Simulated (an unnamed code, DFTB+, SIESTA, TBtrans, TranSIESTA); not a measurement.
# 1,5-pentanediamine between two Li chains (relaxed at zero bias, lead layers held): electron transport, part 2 of 4

Which level of theory is enough for the transmission of 1,5-pentanediamine between two Li chains (relaxed at zero bias, lead layers held)? The current runs along the third cell vector; the first and last atoms are layers of the leads.

SIESTA 5.4.2, the unnamed code, TranSIESTA 5.4.2, TBtrans 5.4.2 and DFTB+ 25.1; PBE, numerical atomic orbitals (DZP), PseudoDojo norm-conserving files converted to PSML; other levels are named step by step (the session's first sound run).

So far. Step 2 (Relaxation with the leads held): The path lists 12 of the run's 13 geometries; the energy of the last one is missing from the table. From the first geometry to the last the energy changes by -0.325 eV.

## Step 4: The electrode

This step: PBE, numerical atomic orbitals (DZP), PseudoDojo norm-conserving files converted to PSML; periodic bulk run (SIESTA 5.4.2).

System of this step: principal layer of the lead. The cell holds 3 atoms: 3 Li. Cell: a = 11.479 Å, b = 10.253 Å, c = 8.850 Å, α = 90.0°, β = 90.0°, γ = 90.0°. Vacuum lies along a and b. The structure's axis is c.

First the electrode alone: a periodic run of one principal layer, saved for the self-energies. Its Fermi level is the reference for all that follows.

File ELEC.fdf:

```
SystemLabel ELEC
NumberOfAtoms 3
NumberOfSpecies 4
%block ChemicalSpeciesLabel
  1 3 Li
  2 7 N
  3 1 H
  4 6 C
%endblock ChemicalSpeciesLabel
LatticeConstant 1.0 Ang
%block LatticeVectors
  11.479104 0.000000 0.000000
  0.000000 10.252609 0.000000
  0.000000 0.000000 8.850000
%endblock LatticeVectors
AtomicCoordinatesFormat Ang
%block AtomicCoordinatesAndAtomicSpecies
  5.739552 5.126305 1.475000 1
  5.739552 5.126305 4.425000 1
  5.739552 5.126305 7.375000 1
%endblock AtomicCoordinatesAndAtomicSpecies
XC.Functional GGA
XC.Authors PBE
PAO.BasisSize DZP
PAO.EnergyShift 0.01 Ry
PAO.SplitNorm 0.15
Mesh.Cutoff 300 Ry
ElectronicTemperature 300 K
Spin non-polarized
MaxSCFIterations 200
SCF.MustConverge true
SCF.DM.Tolerance 0.0001
SCF.H.Tolerance 0.001 eV
SCF.Mixer.Method Pulay
SCF.Mixer.Weight 0.1
SCF.Mixer.History 10
WriteMullikenPop 1
PAO.Polarization.NonPerturbative true
%block kgrid.MonkhorstPack
  1 0 0 0.0
  0 1 0 0.0
  0 0 34 0.0
%endblock kgrid.MonkhorstPack
Diag.ParallelOverK true
TS.HS.Save true
TS.DE.Save true
```

On the command line:

```sh
$ OMP_NUM_THREADS=1 mpirun -n 2 siesta ELEC.fdf > dzp.lead.out
```

Output:

```text
[set-up: chosen lines alone; mixer, timer, moment and ruler lines and repeats of a warning are left out throughout]
                           *  WELCOME TO SIESTA  *
reinit: Reading from file ELEC.fdf
reinit: System Label: ELEC
Semicore shell(s) with  2 electrons included in the valence for Li
%block PAO.Basis                 # Define Basis set
# WARNING: This information might be incomplete!
Li                    3                    # Species label, number of l-shells
 n=1   0   1                         # n, l, Nzeta
   2.447
   1.000
 n=2   0   2                         # n, l, Nzeta
   8.986      6.783
   1.000      1.000
 n=2   1   1                         # n, l, Nzeta
   8.986
   1.000
N                     3                    # Species label, number of l-shells
 n=2   0   2                         # n, l, Nzeta
   3.944      2.617
   1.000      1.000
 n=2   1   2                         # n, l, Nzeta
   4.781      3.167
   1.000      1.000
 n=3   2   1                         # n, l, Nzeta
   4.781
   1.000
H                     2                    # Species label, number of l-shells
 n=1   0   2                         # n, l, Nzeta
   5.233      3.529
   1.000      1.000
 n=2   1   1                         # n, l, Nzeta
   5.233
   1.000
C                     3                    # Species label, number of l-shells
 n=2   0   2                         # n, l, Nzeta
   4.484      3.048
   1.000      1.000
 n=2   1   2                         # n, l, Nzeta
   5.436      3.692
   1.000      1.000
 n=3   2   1                         # n, l, Nzeta
   5.436
   1.000
%endblock PAO.Basis
siesta: System type = chain
initatomlists: Number of atoms, orbitals, and projectors:      3    18    24
redata: Spin configuration                          = none
redata: Mesh Cutoff                                 =   300.0000 Ry
redata: Max. number of SCF Iter                     =      200
Total number of electrons:     9.000000
siesta: k-grid: Number of k-points = 18
Attempting to read DM from file... Failed...
InitMesh: MESH = 120 x 108 x 96 = 1244160
InitMesh: Mesh cutoff (required, used) =   300.000   302.029 Ry
[...]
iscf     Eharris(eV)        E_KS(eV)     FreeEng(eV)     dDmax    Ef(eV) dHmax(eV)
   scf:    1     -584.829337     -584.169170     -584.173568  0.687683 -3.630895  0.351038
   scf:    2     -584.169275     -584.169223     -584.173620  0.000982 -3.602760  0.313767
   scf:    3     -584.169654     -584.169442     -584.173834  0.008579 -3.360857  0.006218
   scf:    4     -584.169439     -584.169440     -584.173834  0.000113 -3.361086  0.001256
   scf:    5     -584.169440     -584.169440     -584.173834  0.000024 -3.360368  0.000317
SCF Convergence by DM+H criterion
max |DM_out - DM_in|         :     0.0000238114
max |H_out - H_in|      (eV) :     0.0003165609
SCF cycle converged after 5 iterations
[...]
siesta: E_KS(eV) =             -584.1694
[...]
Max    0.000002    constrained
[...]
siesta: Final energy (eV):
siesta:  Band Struct. =    -319.935665
siesta:       Kinetic =     422.624272
siesta:       Hartree =     289.791580
siesta:         Edftu =       0.000000
siesta:       Eso     =       0.000000
siesta:    Ext. field =       0.000000
siesta:         Exch. =    -125.863185
siesta:         Corr. =      -6.284784
siesta:     Bulk bias =       0.000000
siesta:   Exch.-corr. =    -132.147970
siesta:  Ion-electron =   -1152.351029
siesta:       Ion-ion =     -12.086294
siesta:       Ekinion =       0.000000
siesta: D3 dispersion =       0.000000
siesta:         Total =    -584.169440
siesta:         Fermi =      -3.360368
[...]
WARNING: BASIS_ENTHALPY and BASIS_HARRIS_ENTHALPY files are deprecated. They will be removed in future releases.
[...]
Mulliken Atomic Populations:
Atom #   charge [q] valence [e]  Species
     1     0.000000    3.000000  Li
     2     0.000000    3.000000  Li
     3    -0.000000    3.000000  Li
--------------------
 Total     0.000000
[...]
Job completed
Job completed
```

Numbers from this step:

```
free energy                                    : -584.1738 eV
Fermi energy                                   : -3.360 eV
orbitals                                       : 18
largest coupling past the next principal layer : 0 eV
```

SIESTA lists orbital radii in bohr. The longest on the lead's atoms, 8.99 bohr, is 4.76 Å, so two such orbitals overlap up to 9.51 Å; the nearest atoms of layers two apart are 11.80 Å apart. The projectors of the pseudopotentials let the Hamiltonian reach a little farther than the overlap.

A principal layer may touch only the next one. The stored Hamiltonian has no element past the next layer.

## Step 5: The junction at zero bias, case PBE, DZP

This step: PBE, numerical atomic orbitals (DZP), PseudoDojo norm-conserving files converted to PSML; open system by non-equilibrium Green functions (TranSIESTA 5.4.2).

System of this step: 1,5-pentanediamine between two Li chains as built, then relaxed. The cell holds 31 atoms: 10 Li, 2 N, 14 H and 5 C. Its edges and angles: a = 11.479 Å, b = 10.253 Å, c = 37.046 Å, α = 90.0°, β = 90.0°, γ = 90.0°. Regions: left electrode layer, 3 atoms (3 Li); scattering region, 25 atoms (4 Li, 2 N, 14 H and 5 C); right electrode layer, 3 atoms (3 Li). Vacuum lies along a and b. The structure's axis is c.

The scattering region is made self-consistent with the leads attached; the density comes from a contour in the complex plane, and the charge is free to flow in or out.

File DEV.fdf:

```
SystemLabel DEV
NumberOfAtoms 31
NumberOfSpecies 4
%block ChemicalSpeciesLabel
  1 3 Li
  2 7 N
  3 1 H
  4 6 C
%endblock ChemicalSpeciesLabel
LatticeConstant 1.0 Ang
%block LatticeVectors
  11.479104 0.000000 0.000000
  0.000000 10.252609 0.000000
  0.000000 0.000000 37.045518
%endblock LatticeVectors
AtomicCoordinatesFormat Ang
%block AtomicCoordinatesAndAtomicSpecies
  5.739552 5.126305 1.475000 1
  5.739552 5.126305 4.425000 1
  5.739552 5.126305 7.375000 1
  5.745330 5.138734 10.369398 1
  5.783559 5.125632 13.149318 1
  5.344868 4.771580 15.075140 2
  5.013825 3.784011 15.055859 3
  4.506181 5.351710 15.286677 3
  7.247810 4.310027 15.890034 3
  6.711381 6.005291 16.129800 3
  6.366486 4.943435 16.154227 4
  5.476811 3.516301 17.538914 3
  5.832352 4.578585 17.550852 4
  4.931902 5.207258 17.772410 3
  7.772957 4.132443 18.448440 3
  6.873082 4.760755 18.670260 4
  7.231466 5.821499 18.677751 3
  5.963719 3.331113 20.048968 3
  6.317371 4.394184 20.061902 4
  5.419570 5.021174 20.291172 3
  8.279635 3.969391 20.894699 3
  7.374450 4.575093 21.160479 4
  7.698029 5.642957 21.204097 3
  6.847967 4.207319 22.511126 2
  6.489333 3.228880 22.513973 3
  7.613350 4.224032 23.223062 3
  5.632193 5.168941 23.815968 1
  5.719265 5.153603 26.647628 1
  5.739552 5.126305 29.670518 1
  5.739552 5.126305 32.620518 1
  5.739552 5.126305 35.570518 1
%endblock AtomicCoordinatesAndAtomicSpecies
XC.Functional GGA
XC.Authors PBE
PAO.BasisSize DZP
PAO.EnergyShift 0.01 Ry
PAO.SplitNorm 0.15
Mesh.Cutoff 300 Ry
ElectronicTemperature 300 K
Spin non-polarized
MaxSCFIterations 200
SCF.MustConverge true
SCF.DM.Tolerance 0.002
SCF.H.Tolerance 0.03 eV
TS.SCF.DM.Tolerance 0.0001
TS.SCF.H.Tolerance 2.205e-04 Ry
SCF.Mixer.Method Pulay
SCF.Mixer.Weight 0.1
SCF.Mixer.History 10
WriteMullikenPop 1
PAO.Polarization.NonPerturbative true
%block kgrid.MonkhorstPack
  1 0 0 0.0
  0 1 0 0.0
  0 0 5 0.0
%endblock kgrid.MonkhorstPack
%block TS.Elecs
  Left
  Right
%endblock TS.Elecs
%block TS.Elec.Left
  HS ELEC.TSHS
  DM-init bulk
  chemical-potential Left
  semi-inf-direction -A3
  electrode-position 1
  bulk true
  Eta 0.0001 eV
  Out-of-core true
  tbt.Out-of-core false
%endblock TS.Elec.Left
%block TS.Elec.Right
  HS ELEC.TSHS
  DM-init bulk
  chemical-potential Right
  semi-inf-direction +A3
  electrode-position end -1
  bulk true
  Eta 0.0001 eV
  Out-of-core true
  tbt.Out-of-core false
%endblock TS.Elec.Right
%block TS.ChemPots
  Left
  Right
%endblock TS.ChemPots
%block TS.ChemPot.Left
  mu V/2
  contour.eq
    begin
      C-Left
      T-Left
    end
%endblock TS.ChemPot.Left
%block TS.Contour.C-Left
  part circle
  from -70.0 eV + V/2 to -10 kT + V/2
  points 40
  method g-legendre
%endblock TS.Contour.C-Left
%block TS.Contour.T-Left
  part tail
  from prev to inf
  points 10
  method g-fermi
%endblock TS.Contour.T-Left
%block TS.ChemPot.Right
  mu -V/2
  contour.eq
    begin
      C-Right
      T-Right
    end
%endblock TS.ChemPot.Right
%block TS.Contour.C-Right
  part circle
  from -70.0 eV - V/2 to -10 kT - V/2
  points 40
  method g-legendre
%endblock TS.Contour.C-Right
%block TS.Contour.T-Right
  part tail
  from prev to inf
  points 10
  method g-fermi
%endblock TS.Contour.T-Right
TS.Elecs.Neglect.Principal true
TS.Contours.Eq.Pole 2.5 eV
%block TS.Contours.nEq
  neq
%endblock TS.Contours.nEq
%block TS.Contour.nEq.neq
  part line
  from -|V|/2 - 5 kT to |V|/2 + 5 kT
  delta 0.02 eV
  method mid-rule
%endblock TS.Contour.nEq.neq
SaveElectrostaticPotential true
DM.UseSaveDM true
SolutionMethod transiesta
TS.Voltage 0 eV
TS.SCF.dQ.Converge false
TS.Contours.nEq.Eta 0.005 eV
```

On the command line:

```sh
$ OMP_NUM_THREADS=1 mpirun -n 2 siesta DEV.fdf > dzp.scf0.out
```

Output:

```text
[set-up: chosen lines alone; mixer, timer, moment and ruler lines and repeats of a warning are left out throughout]
                           *  WELCOME TO SIESTA  *
reinit: Reading from file DEV.fdf
reinit: System Label: DEV
Semicore shell(s) with  2 electrons included in the valence for Li
# WARNING: This information might be incomplete!
siesta: System type = chain
initatomlists: Number of atoms, orbitals, and projectors:     31   221   206
redata: Spin configuration                          = none
redata: Mesh Cutoff                                 =   300.0000 Ry
redata: Max. number of SCF Iter                     =      200
Total number of electrons:    74.000000
siesta: k-grid: Number of k-points = 3
ts: Voltage                                         =    0.0000 Volts
ts: Electronic temperature                          =  300.000000 K
ts: Solution method                                 =    BTD
ts:           >> Electrodes <<
ts: >> Left
ts:   Semi-infinite direction for electrode         = negative wrt. E3
ts:   Chemical shift                                =    0.000000 eV
ts:   Electronic temperature                        =  300.000000 K
ts:   Bulk H, S in electrode region                 =    T
ts: >> Right
ts:   Semi-infinite direction for electrode         = positive wrt. E3
ts:   Chemical shift                                =    0.000000 eV
ts:   Electronic temperature                        =  300.000000 K
ts:   Bulk H, S in electrode region                 =    T
ts:            >> Residual contour <<
ts:    Number of poles                              =   16
ts:          >> Equilibrium contour <<
 Left principal cell is perfect!
 Right principal cell is perfect!
Attempting to read DM, EDM from TSDE file... Failed...
Attempting to read DM from file... Failed...
transiesta: Initialization run using siesta
InitMesh: MESH = 120 x 108 x 400 = 5184000
InitMesh: Mesh cutoff (required, used) =   300.000   302.029 Ry
[...]
iscf     Eharris(eV)        E_KS(eV)     FreeEng(eV)     dDmax    Ef(eV) dHmax(eV)
   scf:    1    -3561.636672    -3549.821804    -3549.822926  1.921008 -3.507579  3.384056
   scf:    2    -3552.571912    -3551.384139    -3551.385512  0.057253 -3.566623  3.042634
   scf:    3    -3552.630566    -3552.028393    -3552.029963  0.024162 -3.542782  2.166114
   scf:    4    -3553.925957    -3553.271455    -3553.274045  0.129690 -3.454057  0.823582
   scf:    5    -3553.317907    -3553.299382    -3553.302023  0.018115 -3.444643  0.658993
   scf:    6    -3553.444920    -3553.388206    -3553.391073  0.121302 -3.379584  0.326410
   scf:    7    -3553.385646    -3553.395344    -3553.398344  0.031835 -3.368075  0.306572
   scf:    8    -3553.399165    -3553.399812    -3553.402794  0.007956 -3.353498  0.125096
   scf:    9    -3553.398949    -3553.400287    -3553.403291  0.016663 -3.350558  0.175945
   scf:   10    -3553.400487    -3553.400844    -3553.403853  0.004058 -3.346840  0.100389
   scf:   11    -3553.401141    -3553.401166    -3553.404159  0.001780 -3.342831  0.056253
   scf:   12    -3553.401259    -3553.401249    -3553.404235  0.001326 -3.340494  0.019687
SCF Convergence by DM+H criterion
max |DM_out - DM_in|         :     0.0013260569
max |H_out - H_in|      (eV) :     0.0196866959
SCF cycle converged after 12 iterations
[...]
*  WELCOME TO TRANSIESTA  *
[...]
transiesta: Initializing bulk DM in electrodes.
[...]
transiesta: Charge distribution, target =     74.00000
Total charge                  [Q]  :     73.86321
Device                        [D]  :     55.41682
Left                          [E1] :     8.48524
Left                 / device [C1] :     0.48459
Right                         [E2] :     8.48524
Right                / device [C2] :     0.47656
Other                         [O]  :      0.51476
Excess charge                [dQ]  : -1.36786E-01
ts-q:         D        E1        C1        E2        C2         dQ
ts-q:    55.458     8.485     0.485     8.485     0.478 -0.936E-01
[...]
iscf     Eharris(eV)        E_KS(eV)     FreeEng(eV)     dDmax    Ef(eV) dHmax(eV)
ts-scf:    1    -3638.102950    -3637.822667    -3637.822667  0.028988 -3.340494  0.543399
ts-q:    55.373     8.485     0.480     8.485     0.479 -0.182E+00
ts-scf:    2    -3637.307450    -3637.598079    -3637.598079  0.024128 -3.340494  0.207511
ts-q:    55.365     8.485     0.483     8.485     0.480 -0.187E+00
ts-scf:    3    -3637.611610    -3637.606876    -3637.606876  0.009505 -3.340494  0.186449
ts-q:    55.367     8.485     0.484     8.485     0.482 -0.181E+00
ts-scf:    4    -3637.698965    -3637.651094    -3637.651094  0.007901 -3.340494  0.097755
ts-q:    55.370     8.485     0.486     8.485     0.484 -0.175E+00
ts-scf:    5    -3637.765059    -3637.706246    -3637.706246  0.009238 -3.340494  0.048121
ts-q:    55.364     8.485     0.485     8.485     0.483 -0.183E+00
ts-scf:    6    -3637.702779    -3637.707116    -3637.707116  0.004427 -3.340494  0.019192
ts-q:    55.368     8.485     0.485     8.485     0.484 -0.178E+00
ts-scf:    7    -3637.749342    -3637.726683    -3637.726683  0.000749 -3.340494  0.018441
ts-q:    55.365     8.485     0.486     8.485     0.484 -0.180E+00
ts-scf:    8    -3637.716606    -3637.722347    -3637.722347  0.001132 -3.340494  0.008879
ts-q:    55.366     8.485     0.486     8.485     0.484 -0.179E+00
ts-scf:    9    -3637.728470    -3637.724967    -3637.724967  0.000454 -3.340494  0.002451
ts-q:    55.366     8.485     0.486     8.485     0.484 -0.179E+00
ts-scf:   10    -3637.724489    -3637.724687    -3637.724687  0.000092 -3.340494  0.001866
SCF Convergence by DM+H criterion
max |DM_out - DM_in|         :     0.0000921743
max |H_out - H_in|      (eV) :     0.0018663023
     Q(TS) - Q(dev)          :    -0.1788343639
SCF cycle converged after 10 iterations
[...]
siesta: E_KS(eV) =            -3553.1717
[...]
Max    0.103054    constrained
[...]
Max    0.103054    constrained
[...]
transiesta: Charge distribution, target =     74.00000
Total charge                  [Q]  :     73.82117
Device                        [D]  :     55.36636
Left                          [E1] :     8.48524
Left                 / device [C1] :     0.48552
Right                         [E2] :     8.48524
Right                / device [C2] :     0.48405
Other                         [O]  :      0.51476
Excess charge                [dQ]  : -1.78834E-01
[...]
siesta: Final energy (eV):
siesta:  Band Struct. =   -1706.255060
siesta:       Kinetic =    2566.236020
siesta:       Hartree =    5473.664005
siesta:         Edftu =       0.000000
siesta:       Eso     =       0.000000
siesta:    Ext. field =       0.000000
siesta:         Exch. =    -963.507549
siesta:         Corr. =     -68.165112
siesta:     Bulk bias =       0.000000
siesta:   Exch.-corr. =   -1031.672661
siesta:  Ion-electron =  -13978.757498
siesta:       Ion-ion =    3417.358419
siesta:       Ekinion =       0.000000
siesta: D3 dispersion =       0.000000
siesta:         Total =   -3553.171716
ts:         E-dN  =       0.000000
ts:     Band Stru =   -1066.682346
ts:       Kinetic =    1721.521359
ts:      Ion-elec =  -13218.595808
ts:         Total =   -3637.724687
siesta:         Fermi =      -3.340494
siesta: Atomic forces (eV/Ang):
siesta:      1   -0.000002   -0.000001    0.007995
siesta:      2   -0.000010    0.000436    0.020853
siesta:      3    0.000687   -0.000893    0.022372
siesta:      4    0.007209    0.011137   -0.103054
siesta:      5    0.027955    0.000653    0.002410
siesta:      6   -0.031595    0.006455   -0.023420
siesta:      7   -0.024621    0.005612   -0.019669
siesta:      8   -0.010728   -0.017276   -0.031836
siesta:      9   -0.017559    0.017251    0.001856
siesta:     10   -0.002907   -0.015040   -0.006945
siesta:     11   -0.007402   -0.007867   -0.004838
siesta:     12   -0.006768    0.009269    0.001666
siesta:     13   -0.007665    0.000692    0.001980
siesta:     14   -0.001559   -0.011310   -0.004097
siesta:     15   -0.002893    0.002472    0.009338
siesta:     16    0.001858    0.006351    0.001508
siesta:     17   -0.001847   -0.001332    0.006462
siesta:     18    0.005987    0.013445    0.031156
siesta:     19    0.005544    0.007564    0.013936
siesta:     20    0.010266    0.001365    0.024393
siesta:     21    0.013418    0.007938    0.033905
siesta:     22    0.022690    0.004995    0.008691
siesta:     23    0.009532   -0.011132    0.026396
siesta:     24   -0.007356   -0.023303    0.041114
siesta:     25    0.018518   -0.013629   -0.013083
siesta:     26    0.010732   -0.012929   -0.012654
siesta:     27    0.022045   -0.007848   -0.038638
siesta:     28   -0.034132    0.028959    0.067538
siesta:     29    0.001300   -0.002336   -0.038806
siesta:     30   -0.000552    0.000848   -0.014443
siesta:     31    0.000012   -0.000007   -0.011370
siesta: ----------------------------------------
siesta:    Tot    0.000159    0.000539    0.000717
[...]
WARNING: BASIS_ENTHALPY and BASIS_HARRIS_ENTHALPY files are deprecated. They will be removed in future releases.
[...]
Mulliken Atomic Populations:
Atom #   charge [q] valence [e]  Species
     1    -0.000000    3.000000  Li
     2     0.000107    2.999893  Li
     3     0.014515    2.985485  Li
     4     0.051274    2.948726  Li
     5    -0.092168    3.092168  Li
     6     0.180778    4.819222  N
     7    -0.009620    1.009620  H
     8    -0.012967    1.012967  H
     9    -0.177312    1.177312  H
    10    -0.179506    1.179506  H
    11     0.304332    3.695668  C
    12    -0.199427    1.199427  H
    13     0.414219    3.585781  C
    14    -0.200380    1.200380  H
    15    -0.193343    1.193343  H
    16     0.414511    3.585489  C
    17    -0.194375    1.194375  H
    18    -0.194690    1.194690  H
    19     0.406867    3.593133  C
    20    -0.196239    1.196239  H
    21    -0.194621    1.194621  H
    22     0.295522    3.704478  C
    23    -0.182747    1.182747  H
    24     0.189480    4.810520  N
    25    -0.014623    1.014623  H
    26     0.014606    0.985394  H
    27    -0.075863    3.075863  Li
    28    -0.004849    3.004849  Li
    29     0.014642    2.985358  Li
    30     0.000713    2.999287  Li
    31     0.000000    3.000000  Li
--------------------
 Total     0.178834
[...]
dhscf: Vacuum level (max, mean) =   -0.064182   -0.806300 eV
[...]
Job completed
Job completed
```

This step gave:

```yaml
orbitals: 221
excess_charge_of_the_open_region: -0.179 e
```

The open region is not held to a fixed charge; it ends 0.18 electron under neutrality, which is much: levels can be shifted.

[end of part 2 of 4]

[Logs are printed without paths, hosts, clocks, repeated set-up lines and the standing remarks that a program may print on its own settings, such as how far it seeks lower states.]

[Hosts, paths, dates, database ids (printed as entryN), source tags and the programs' standing remarks are cut or masked in the printed files.]

[The hand estimate by Mott's formula is printed only where it lies within 25 % of the full integral.]
